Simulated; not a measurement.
## MoS2 (P6_3/mmc): zone-centre modes against carrier density

Aim: how far do free carriers move the optical modes of MoS2 (P6_3/mmc)?

Main program and level: unnamed code; DFT PBE+D3(BJ), scalar-relativistic, plane waves, PAW; PAW set soft_1.

The database entry behind the starting cell differs from later determinations by our own check (about 0.3 % long), so it need not match the best structure at ambient conditions.

## Step 1: Starting point

The structure is hexagonal, space group P6_3/mmc (No. 194). Conventional cell: a = 3.169 Å, b = 3.169 Å, c = 12.324 Å, α = 90.00°, β = 90.00°, γ = 120.00°. S has 3 Mo at 2.41 Å nearest. Mo has 6 S at 2.41 Å nearest. Farther neighbours and most contacts between anions are not listed.

## Step 2: Bringing the structure to rest

The cell and atoms are relaxed, since residual forces and stress would shift the frequencies.

Contents of input.yaml:

```yaml
crystal:
  lattice:
    - [3.169, 0.0, 0.0]
    - [-1.5845, 2.7444345046, 0.0]
    - [0.0, 0.0, 12.324]
  atoms:
    - { symbol: S, position: [0.33333333, 0.66666667, 0.623] }
    - { symbol: S, position: [0.66666667, 0.33333333, 0.123] }
    - { symbol: S, position: [0.33333333, 0.66666667, 0.877] }
    - { symbol: S, position: [0.66666667, 0.33333333, 0.377] }
    - { symbol: Mo, position: [0.33333333, 0.66666667, 0.25] }
    - { symbol: Mo, position: [0.66666667, 0.33333333, 0.75] }
kpoints:
  mp_grid: { grid: [12, 12, 4] }
hamiltonian:
  xc: pbe
  dispersion: d3bj
  pseudopotentials: { kind: paw, paw: { folder: soft_1 } }
scf:
  occupations: { method: gaussian, width: 0.02 }
output:
  forces: true
  stress: true
  eigenvalues: true
  write_density: true
  write_potential: true
  elf: true
  volumetric_format: npy
relax:
  adjacent_minimum: "off"
  f_tol: 0.005
  max_steps: 80
  cell: { stress_tol: 0.05 }
```

Command:

```bash
dft run input.yaml --threads 8 --pin off --max-ram 16384MiB --backend cpu --events-out ev --progress --plain --runs-dir out
```

Numbers of over 12 decimals in the logs are rounded to 6 here.

What it wrote:

```text
Engine: dft, aarch64-unknown-linux-gnu
Pseudopotentials: kind: paw
Pseudopotential: S, paw, valence charge 6, recommended cutoff 420 eV (normal), soft_1/S.paw
Pseudopotential: Mo, paw, valence charge 14, recommended cutoff 420 eV (normal), soft_1/Mo.paw
Functional definition: PBE
  parameter kappa = 0.804
  parameter beta = 0.066725
  exchange = pbe_x(kappa = kappa, mu = beta*pi^2/3)
  correlation = pbe_c(beta = beta)
Crystal: 6 atoms, lattice volume = 107.183 Å³
Basis set: ecut = 420 eV, 2081 PW (Γ), exchange–correlation on 48×48×180 points (8 copies of the dense FFT grid, shifted against one another)
Bands: 32, of which v1, the nominal top of the filled ones, is band 26 counted from 1 (25 counted from 0)
Symmetry: 24 space group operations
Space group: P63/mmc (ITA 194), of the structure as read, at distance tolerance 4.8e-5 Å
k-points: 57 of 576
Non-local potential: S, projectors of the file, l = 0: 2, l = 1: 2, l = 2: 1
Non-local potential: Mo, projectors of the file, l = 0: 3, l = 1: 2, l = 2: 2, l = 3: 1
PAW form: soft (Blöchl's): semilocal exchange-correlation on the pseudo side does not see the compensation charge
PAW one-centre angular grid: S, 110 points (default); XC on 64 Gauss nodes
PAW one-centre angular grid: Mo, 590 points (default); XC on 64 Gauss nodes
Initial density: superposition of atomic densities (chi_scale 0.1, normalization cell, long waves kept (reshape's long-wave potential 0.07 eV rms))
Initial wavefunctions: pseudopotential atomic-orbital guess
Functional: x = pbe(κ = 0.804, μ = 0.219515), c = pbe(β = 0.066725)
SCF iter   1: F=—  HF=-13529.670769 eV  |F-HF|=—  |Δ(HF+E_count)|=         —  Δρ=6.10e-2  dr2=5.02e0  ethr=3.10e-3  ⟨swp⟩=8.8  Hψ=9625  notcnv=0
preconditioner: auto → Resta (q_TF=auto, 2.418 Å⁻¹)  ε∞=7.9  [insulator: Δε(μ)=0.762 eV  Ē_g=8.169 eV  σ=0.020 eV  W_gap=1.00  n_scr=26 (ndim 8)  ℏωp=21.5 eV  f_vac=0.001  D(μ)=0.00/eV (n_scr^D=0)  ε∞_Penn≈7.9]
SCF iter   2: F=—  HF=-13528.513602 eV  |F-HF|=—  |Δ(HF+E_count)|=    1.16e0  Δρ=3.14e-2  dr2=1.30e0  ethr=3.10e-3  ⟨swp⟩=2.3  Hψ=3378  notcnv=0  defer=84
SCF iter   3: F=—  HF=-13528.151444 eV  |F-HF|=—  |Δ(HF+E_count)|=   3.62e-1  Δρ=5.56e-3  dr2=4.72e-2  ethr=2.50e-3  ⟨swp⟩=2.3  Hψ=2913  notcnv=0  defer=84
SCF iter   4: F=—  HF=-13528.150120 eV  |F-HF|=—  |Δ(HF+E_count)|=   1.32e-3  Δρ=1.51e-3  dr2=3.96e-3  ethr=9.07e-5  ⟨swp⟩=2.2  Hψ=2914  notcnv=0  defer=83
SCF iter   5: F=—  HF=-13528.151763 eV  |F-HF|=—  |Δ(HF+E_count)|=   1.64e-3  Δρ=7.12e-4  dr2=7.98e-4  ethr=7.61e-6  ⟨swp⟩=2.5  Hψ=3670  notcnv=0  defer=83
SCF iter   6: F=—  HF=-13528.151851 eV  |F-HF|=—  |Δ(HF+E_count)|=   8.85e-5  Δρ=9.71e-5  dr2=1.41e-5  ethr=1.53e-6  ⟨swp⟩=2.3  Hψ=2937  notcnv=0  defer=83
SCF iter   7: F=—  HF=-13528.151899 eV  |F-HF|=—  |Δ(HF+E_count)|=   4.75e-5  Δρ=2.81e-5  dr2=8.79e-7  ethr=2.72e-8  ⟨swp⟩=2.1  Hψ=2864  notcnv=0  defer=83
SCF iter   8: F=-13528.151902 eV  HF=-13528.151902 eV  |F-HF|=4.98e-8  |Δ(HF+E_count)|=   3.10e-6  Δρ=4.39e-6  dr2=2.00e-8  ethr=1.92e-10  ⟨swp⟩=17.8  Hψ=16236  notcnv=0
SCF 1 converged in 8 iterations: F = -13528.151902 eV  dr2 = 2.00e-8
  greatest PAW one-centre occupation: 0.999 electrons in one spin orbital (limit 2), on the Mo atom at site 5 (counted from 0), in its partial waves of l = 0
relax step   1: F+E_penalty+E_count = -13528.15190209 eV  Δ(F+E_penalty+E_count) = +0.000e0 eV  max|allowed force component| = 6.148e-2 eV/Å  Δτ_max = 0.0000 Å  P = -1.903 GPa  Ω = 107.183 Å³  (8 SCF iters, dr2 threshold 1.00e-7 eV, accepted)
Crystal: 6 atoms, lattice volume = 100.739 Å³
Basis set: ecut = 420 eV, 1971 PW (Γ), exchange–correlation on 48×48×180 points (8 copies of the dense FFT grid, shifted against one another)
Initial density: handed on by an earlier stage of this run
Initial wavefunctions: those handed on with the density
iter 1 solved again at ethr=9.69e-5 eV; its pass at ethr=3.10e-3 eV (dr2=5.04e-2 eV) is discarded
SCF iter   1: F=—  HF=-13528.153176 eV  |F-HF|=—  |Δ(HF+E_count)|=         —  Δρ=5.82e-3  dr2=5.08e-2  ethr=9.69e-5  ⟨swp⟩=2.1  Hψ=11253  notcnv=0
preconditioner: auto → Resta (q_TF=auto, 2.444 Å⁻¹)  ε∞=8.9  [insulator: Δε(μ)=0.685 eV  Ē_g=7.895 eV  σ=0.020 eV  W_gap=1.00  n_scr=26 (ndim 8)  ℏωp=22.2 eV  f_vac=0.002  D(μ)=0.00/eV (n_scr^D=0)  ε∞_Penn≈8.9]
SCF iter   2: F=—  HF=-13528.143712 eV  |F-HF|=—  |Δ(HF+E_count)|=   9.46e-3  Δρ=3.38e-3  dr2=1.84e-2  ethr=9.69e-5  ⟨swp⟩=1.9  Hψ=2043  notcnv=0
SCF iter   3: F=—  HF=-13528.141284 eV  |F-HF|=—  |Δ(HF+E_count)|=   2.43e-3  Δρ=1.08e-3  dr2=1.47e-3  ethr=3.53e-5  ⟨swp⟩=3.0  Hψ=3611  notcnv=0
SCF iter   4: F=—  HF=-13528.141278 eV  |F-HF|=—  |Δ(HF+E_count)|=   6.65e-6  Δρ=4.64e-4  dr2=5.40e-4  ethr=2.83e-6  ⟨swp⟩=2.4  Hψ=3032  notcnv=0
SCF iter   5: F=—  HF=-13528.141233 eV  |F-HF|=—  |Δ(HF+E_count)|=   4.50e-5  Δρ=2.81e-4  dr2=2.11e-4  ethr=1.04e-6  ⟨swp⟩=2.1  Hψ=2321  notcnv=0
SCF iter   6: F=—  HF=-13528.141190 eV  |F-HF|=—  |Δ(HF+E_count)|=   4.28e-5  Δρ=6.22e-5  dr2=1.13e-5  ethr=4.05e-7  ⟨swp⟩=2.1  Hψ=2610  notcnv=0
SCF iter   7: F=-13528.141188 eV  HF=-13528.141188 eV  |F-HF|=1.25e-7  |Δ(HF+E_count)|=   1.94e-6  Δρ=8.47e-6  dr2=2.01e-7  ethr=1.15e-9  ⟨swp⟩=11.8  Hψ=16777  notcnv=0
the search or the solves at the SCF's close seem to have found levels that the self-consistency loop had missed (the run counts 1). By its estimate they hold under 1e-12 electrons; where the run keeps them, the occupations were computed again with them
SCF 2 converged in 7 iterations: F = -13528.141188 eV  dr2 = 2.01e-7
relax step   2: F+E_penalty+E_count = -13528.14118763 eV  Δ(F+E_penalty+E_count) = +1.071e-2 eV  max|allowed force component| = 2.115e-1 eV/Å  Δτ_max = 0.0670 Å  P = +1.353 GPa  Ω = 100.739 Å³  energy of the carried Pulay correction = +1.214e-3 eV  (7 SCF iters, dr2 threshold 6.00e-7 eV, rejected (line search))
Crystal: 6 atoms, lattice volume = 104.425 Å³
Basis set: ecut = 420 eV, 2009 PW (Γ), exchange–correlation on 48×48×180 points (8 copies of the dense FFT grid, shifted against one another)
iter 1 solved again at ethr=3.84e-5 eV; its pass at ethr=3.10e-3 eV (dr2=2.00e-2 eV) is discarded
SCF iter   1: F=—  HF=-13528.171739 eV  |F-HF|=—  |Δ(HF+E_count)|=         —  Δρ=3.50e-3  dr2=1.96e-2  ethr=3.84e-5  ⟨swp⟩=2.2  Hψ=10948  notcnv=0
preconditioner: auto → Resta (q_TF=auto, 2.429 Å⁻¹)  ε∞=8.8  [insulator: Δε(μ)=0.830 eV  Ē_g=7.813 eV  σ=0.020 eV  W_gap=1.00  n_scr=26 (ndim 8)  ℏωp=21.8 eV  f_vac=0.013  D(μ)=0.00/eV (n_scr^D=0)  ε∞_Penn≈8.8]
SCF iter   2: F=—  HF=-13528.168176 eV  |F-HF|=—  |Δ(HF+E_count)|=   3.56e-3  Δρ=1.97e-3  dr2=6.05e-3  ethr=3.78e-5  ⟨swp⟩=1.9  Hψ=2233  notcnv=0
SCF iter   3: F=—  HF=-13528.167132 eV  |F-HF|=—  |Δ(HF+E_count)|=   1.04e-3  Δρ=6.19e-4  dr2=8.32e-4  ethr=1.16e-5  ⟨swp⟩=2.1  Hψ=3019  notcnv=0
SCF iter   4: F=—  HF=-13528.167085 eV  |F-HF|=—  |Δ(HF+E_count)|=   4.62e-5  Δρ=3.23e-4  dr2=1.59e-4  ethr=1.60e-6  ⟨swp⟩=2.1  Hψ=2606  notcnv=0
SCF iter   5: F=—  HF=-13528.167124 eV  |F-HF|=—  |Δ(HF+E_count)|=   3.86e-5  Δρ=7.76e-5  dr2=1.62e-5  ethr=3.06e-7  ⟨swp⟩=2.0  Hψ=2620  notcnv=0
SCF iter   6: F=—  HF=-13528.167134 eV  |F-HF|=—  |Δ(HF+E_count)|=   9.69e-6  Δρ=2.22e-5  dr2=1.15e-6  ethr=3.11e-8  ⟨swp⟩=2.0  Hψ=2808  notcnv=0
SCF iter   7: F=—  HF=-13528.167136 eV  |F-HF|=—  |Δ(HF+E_count)|=   2.58e-6  Δρ=6.86e-6  dr2=5.58e-8  ethr=2.21e-9  ⟨swp⟩=2.3  Hψ=3001  notcnv=0
SCF iter   8: F=—  HF=-13528.167136 eV  |F-HF|=—  |Δ(HF+E_count)|=   7.94e-8  Δρ=1.07e-6  dr2=1.85e-9  ethr=1.07e-10  ⟨swp⟩=2.1  Hψ=2830  notcnv=0
SCF iter   9: F=—  HF=-13528.167136 eV  |F-HF|=—  |Δ(HF+E_count)|=   3.86e-9  Δρ=3.43e-7  dr2=1.28e-10  ethr=3.57e-12  ⟨swp⟩=2.7  Hψ=3387  notcnv=0
SCF iter  10: F=-13528.167136 eV  HF=-13528.167136 eV  |F-HF|=5.46e-12  |Δ(HF+E_count)|=  3.82e-11  Δρ=9.91e-8  dr2=1.10e-11  ethr=1.00e-12  ⟨swp⟩=7.7  Hψ=9895  notcnv=0
SCF 3 converged in 10 iterations: F = -13528.167136 eV  dr2 = 1.10e-11
relax step   3: F+E_penalty+E_count = -13528.16713630 eV  Δ(F+E_penalty+E_count) = -1.523e-2 eV  max|allowed force component| = 5.425e-2 eV/Å  Δτ_max = 0.0263 Å  P = -0.457 GPa  Ω = 104.425 Å³  energy of the carried Pulay correction = +5.104e-4 eV  (10 SCF iters, accepted)
[...]
relax step   4: F+E_penalty+E_count = -13528.16802503 eV  Δ(F+E_penalty+E_count) = -8.887e-4 eV  max|allowed force component| = 2.106e-2 eV/Å  Δτ_max = 0.0066 Å  P = -0.051 GPa  Ω = 103.764 Å³  energy of the carried Pulay correction = +6.349e-4 eV  (6 SCF iters, dr2 threshold 6.00e-7 eV, accepted)
[...]
relax step   5: F+E_penalty+E_count = -13528.16806605 eV  Δ(F+E_penalty+E_count) = -4.102e-5 eV  max|allowed force component| = 2.349e-3 eV/Å  Δτ_max = 0.0020 Å  P = +0.018 GPa  Ω = 103.848 Å³  energy of the carried Pulay correction = +6.190e-4 eV  (6 SCF iters, dr2 threshold 6.00e-8 eV, accepted)
Basis set: ecut = 420 eV, 2009 PW (Γ), exchange–correlation on 48×48×162 points (8 copies of the dense FFT grid, shifted against one another)
Initial wavefunctions: pseudopotential atomic-orbital guess (no wavefunctions were taken with the density)
iter 1 solved again at ethr=9.42e-7 eV; its pass at ethr=3.10e-3 eV (dr2=4.90e-4 eV) is discarded
SCF iter   1: F=—  HF=-13528.167452 eV  |F-HF|=—  |Δ(HF+E_count)|=         —  Δρ=4.54e-5  dr2=3.41e-7  ethr=9.42e-7  ⟨swp⟩=3.7  Hψ=14595  notcnv=0
eigensolver tolerance schedule: the retry pair's looser diagonalisation over-reported the residual by 1436.09 of it (diagonalisation noise at 0.78 of the residual, at the tolerance the schedule requests for it); recorded, not acted on — ethr = c·dr2/N_el stays at c = 1.0e-1
preconditioner: auto → Resta (q_TF=auto, 2.431 Å⁻¹)  ε∞=8.8  [insulator: Δε(μ)=0.785 eV  Ē_g=7.833 eV  σ=0.020 eV  W_gap=1.00  n_scr=26 (ndim 8)  ℏωp=21.9 eV  f_vac=0.009  D(μ)=0.00/eV (n_scr^D=0)  ε∞_Penn≈8.8]
SCF iter   2: F=—  HF=-13528.167457 eV  |F-HF|=—  |Δ(HF+E_count)|=   5.25e-6  Δρ=2.33e-5  dr2=7.72e-8  ethr=6.56e-10  ⟨swp⟩=3.2  Hψ=4029  notcnv=0
SCF iter   3: F=—  HF=-13528.167457 eV  |F-HF|=—  |Δ(HF+E_count)|=   1.33e-7  Δρ=2.74e-6  dr2=1.75e-9  ethr=1.49e-10  ⟨swp⟩=2.2  Hψ=3279  notcnv=0
SCF iter   4: F=—  HF=-13528.167457 eV  |F-HF|=—  |Δ(HF+E_count)|=   2.24e-9  Δρ=4.97e-7  dr2=2.02e-10  ethr=3.36e-12  ⟨swp⟩=2.0  Hψ=3276  notcnv=0
iter 5 did not close the SCF: its close was put off for the readings that it lacked (scf_convergence_deferred on its scf_iter line)
SCF iter   5: F=-13528.167457 eV  HF=-13528.167457 eV  |F-HF|=3.64e-12  |Δ(HF+E_count)|=  1.82e-12  Δρ=5.64e-8  dr2=3.23e-12  ethr=1.00e-12  ⟨swp⟩=2.4  Hψ=2755  notcnv=0
SCF iter   6: F=-13528.167457 eV  HF=-13528.167457 eV  |F-HF|=3.64e-12  |Δ(HF+E_count)|=  1.82e-12  Δρ=1.27e-8  dr2=2.49e-13  ethr=1.00e-12  ⟨swp⟩=5.2  Hψ=8519  notcnv=0
SCF 6 converged in 6 iterations: F = -13528.167457 eV  dr2 = 2.49e-13
relax step   6: F+E_penalty+E_count = -13528.16745700 eV  Δ(F+E_penalty+E_count) = +6.090e-4 eV  max|allowed force component| = 2.477e-3 eV/Å  Δτ_max = 0.0000 Å  P = +0.018 GPa  Ω = 103.848 Å³  stress off target by 1.85e-2 GPa  SCF on the basis re-selected at this cell (its energy is not comparable with the rows above)  (6 SCF iters)
basis re-selected at this cell: Δ(F+E_penalty+E_count) = +6.090e-4 eV, ΔP = +0.000 GPa vs the last step (what re-selecting the basis moved, of the pressure what is left beyond the Pulay correction that the steps carried, after the strain that the cell walked since its last selection, with what the two solves' SCF thresholds leave and, on support functions, any second-order correction that the steps lacked; it is no measure of the basis error at this ecutwfc). The dense FFT grid was sized anew with the basis: this SCF ran on 24×24×81 points, the steps before it on 24×24×90, so part of this shift can come from that change (see relax.cell in the input reference). [rest of the remark cut]
SCF converged after 6 iterations
Free energy (F): -13528.167457 eV
Harris-Foulkes:  -13528.167457 eV  (|F-HF|=3.64e-12)
Internal energy: -13528.167457 eV  (E = F + TS)
E sigma→0 (E₀):  -13528.167457 eV
Fermi energy:    11.856807 eV
--- Per-component energies (eV) ---
  E_band       = -287.026012
  E_kinetic    = 1270.824969
  E_local      = -3753.074183  (includes V_loc(G=0)·N_el)
  E_nonlocal   = 433.920849
  E_hartree    = 1445.661641
  E_xc         = -709.880997
  E_vxc        = -772.844256  (∫ρ·V_xc dr)
  E_paw        = -8857.325207  (= ΣΔE_a)
  E_vpaw       = -357.176780  (= ΣTr[D̂ρ^β])
  E_aug_tail   = 0.000091  (compensation charges beyond the density's cutoff)
  E_ewald      = -3355.668982
  E_disp       = -2.625638  (pairwise vdW)
  E_smearing   = -0.000000  (= −TS)
  E_closure    = 0.000000  (closes the sum)
  Σ components = -13528.167457   (vs F -13528.167457, Δ=0.00e0)
--- Forces (eV/Å), atoms counted from 1 ---
  atom   1  S     -0.00000000     0.00000000    -0.00247657
  atom   2  S     -0.00000000    -0.00000000    -0.00247657
  atom   3  S      0.00000000     0.00000000     0.00247657
  atom   4  S      0.00000000    -0.00000000     0.00247657
  atom   5  Mo     0.00000000    -0.00000000    -0.00000000
  atom   6  Mo     0.00000000     0.00000000     0.00000000
  max |Σ_I F_I| component: 1.27e-17 eV/Å
--- Stress (GPa, compression-positive) ---
        0.018490       0.000000      -0.000000
       -0.000000       0.018490      -0.000000
       -0.000000      -0.000000       0.016671
  P = ⅓ Tr σ = 0.0179 GPa (0.179 kbar)
--- Band table (eV; the first three rows and the last of 57) ---
  k-point 0: bands = [... 22 lower, 9.3020, 10.1799, 10.3571, 11.4645, 13.5459, 13.5459, 13.5814, 13.5814, ... 2 higher]
  k-point 1: bands = [... 22 lower, 9.2931, 9.5589, 10.8282, 11.4011, 13.5457, 13.5457, 13.5649, 13.5649, ... 2 higher]
  k-point 2: bands = [... 22 lower, 9.2716, 9.2716, 11.1978, 11.1978, 13.5495, 13.5495, 13.5495, 13.5495, ... 2 higher]
  k-point 56: bands = [... 22 lower, 8.4942, 8.4942, 10.7063, 10.7063, 12.5238, 12.5238, 13.6796, 13.6796, ... 2 higher]
--- Relaxed structure (5 steps of the walk, 4 accepted, 1 SCFs on fresh bases) ---
  F+E_penalty+E_count = -13528.16745700 eV   max|allowed force component| = 2.477e-3 eV/Å   (the final SCF, on the basis selected at the relaxed cell)
  cell:  # Å, volume = 103.8482 Å³
    - [3.149230, 0, 0]
    - [-1.574615, 2.727314, 0]
    - [0, 0, 12.090919]
  atoms:
    - { symbol: S, position: [0.333333, 0.666667, 0.620500] }
    - { symbol: S, position: [0.666667, 0.333333, 0.120500] }
    - { symbol: S, position: [0.333333, 0.666667, 0.879500] }
    - { symbol: S, position: [0.666667, 0.333333, 0.379500] }
    - { symbol: Mo, position: [0.333333, 0.666667, 0.250000] }
    - { symbol: Mo, position: [0.666667, 0.333333, 0.750000] }
```

Elapsed: 20 s, on 8 threads of Arm Neoverse N1, shared host; peak memory 0.6 GiB.

The steps of the relaxation:

| step | energy less that of the first step (eV) | largest force component (eV/Å) | pressure (GPa) | volume (Å³) |
| --- | --- | --- | --- | --- |
| 1 | 0.0000 | 0.0615 | -1.90 | 107.18 |
| 2 | 0.0107 | 0.2115 | 1.35 | 100.74 |
| 3 | -0.0152 | 0.0542 | -0.46 | 104.43 |
| 4 | -0.0161 | 0.0211 | -0.05 | 103.76 |
| 5 | -0.0162 | 0.0023 | 0.02 | 103.85 |
| 6* | -0.0156 | 0.0025 | 0.02 | 103.85 |

Relaxation steps marked * repeat the geometry before them on a plane-wave basis chosen anew for their cell, so energy and pressure can jump there. Relaxation step 2 was tried and not accepted.

Forces are held to the 24 operations that the run works with; a distortion that breaks them can't arise in this run.

| conventional cell, symmetrised | before | after | change |
| --- | --- | --- | --- |
| a (Å) | 3.169 | 3.149 | -0.6 % |
| b (Å) | 3.169 | 3.149 | -0.6 % |
| c (Å) | 12.324 | 12.091 | -1.9 % |
| volume (Å³/atom) | 17.86 | 17.31 | -3.1 % |

The atoms that moved most (Å, as changes of fractional coordinates times the final cell):

| atom | dx | dy | dz | length |
| --- | --- | --- | --- | --- |
| S3 | 0.000 | 0.000 | 0.030 | 0.030 |
| S4 | 0.000 | 0.000 | 0.030 | 0.030 |
| S2 | 0.000 | 0.000 | -0.030 | 0.030 |
| S1 | 0.000 | 0.000 | -0.030 | 0.030 |

Final coordinates:

```xyz
6
Lattice="3.1492 0.0000 0.0000 -1.5746 2.7273 0.0000 0.0000 0.0000 12.0909" Properties=species:S:1:pos:R:3 pbc="T T T"
S     0.0000    1.8182    7.5024
S     1.5746    0.9091    1.4570
S     0.0000    1.8182   10.6340
S     1.5746    0.9091    4.5885
Mo    0.0000    1.8182    3.0227
Mo    1.5746    0.9091    9.0682
```

Numbers from this step:

```
pressure          : 0.01788 GPa
gap on the k-mesh : 0.7855 eV
volume per atom   : 17.31 Å³
```

Valence density in the ac plane at fractional y = 0.333, with atoms of S and Mo within 0.2 Å of it. It is the smooth field of the valence electrons, not physical close to the nuclei.

Ten steps, logarithmic in the rise over the least value, from '_' (0.0 e/Å³) to '@' (6.8 e/Å³), each cell a mean:
```
............____________________
::----------::....________....::
============----::::....::::::--
==============------====--------
------------==++**##%%%%####++==
==----------++##%%@@@@@@@@@@##**
==----------++**%%@@@@@@@@%%##++
================++********++====
==============------------------
--========----::::..........::--
::::::::::::....____________....
________________________________
..__________..::::----------::..
::........::--==++++****++++====
==::::::::--==++**++====++**++++
==--::::----==++**++++++++**++++
----------========++++++++======
==++++++++====------------------
====++++======------------------
==----------====++++++++++++++==
==--::::::--==++**++====++**++++
--::....::--==++**++++++++**++==
::..______..::--==++++++++====--
______________....::::::::::....
```
Columns run along a (3.1 Å), rows up along c (12.1 Å). Atoms in or near the plane, at fractional coordinates: S at (0.67, 0.12), S at (0.67, 0.38), Mo at (0.67, 0.75).

ELF in the ac plane at fractional y = 0.333, with atoms of S and Mo within 0.2 Å of it. It is the smooth field of the valence electrons, not physical close to the nuclei.

Ten even steps from '0' (0.03) to '9' (0.92), each cell a mean:
```
1344321000000000
6788765310000024
7888876531111246
6777765422222235
2455432245666532
2222213677556764
1233212567667753
4566643234444323
7788776432111246
7888876421001135
5677653100000012
0111100001121100
1000013578998864
6200158999889998
7411368862001588
6311258885324788
2111124566666664
2233321122222211
1222222234444332
4211135787667876
7421368873001588
7411268985334788
4100136899999997
0000001346676531
```
Columns run along a (3.1 Å), rows up along c (12.1 Å). Atoms in or near the plane, at fractional coordinates: S at (0.67, 0.12), S at (0.67, 0.38), Mo at (0.67, 0.75).

Electrostatic potential energy in the ac plane at fractional y = 0.333, with atoms of S and Mo within 0.2 Å of it. With pseudopotentials it is smooth inside the atoms' cores, unlike the true potential.

Ten even steps from '0' (-42 eV) to '9' (16 eV), each cell a mean:
```
9999999999999999
9988999999999999
8877788999999999
8888888888888888
8899887642112357
7899885200000014
7899886300000025
8888888765444678
8877888999999999
8888889999999999
9999999999999999
9999999999999999
9999999999999999
9999998754333578
8999997422332137
8999988632222357
8877888887667788
7655677889999988
7766678888888888
8888888865445678
8999987521232147
8999998522222247
9999999876666789
9999999999999999
```
Columns run along a (3.1 Å; values clipped at the 3rd and 97th percentile), rows up along c (12.1 Å). Atoms in or near the plane, at fractional coordinates: S at (0.67, 0.12), S at (0.67, 0.38), Mo at (0.67, 0.75).

In this step the volume went from 17.86 to 17.31 Å³/atom.

[end of part 1 of 2]

[Logs are printed without paths, hosts, clocks, repeated set-up lines and the standing remarks that a program may print on its own settings, such as how far it seeks lower states.]

[Hosts, paths, dates, database ids (printed as entryN), source tags and the programs' standing remarks are cut or masked in the printed files.]
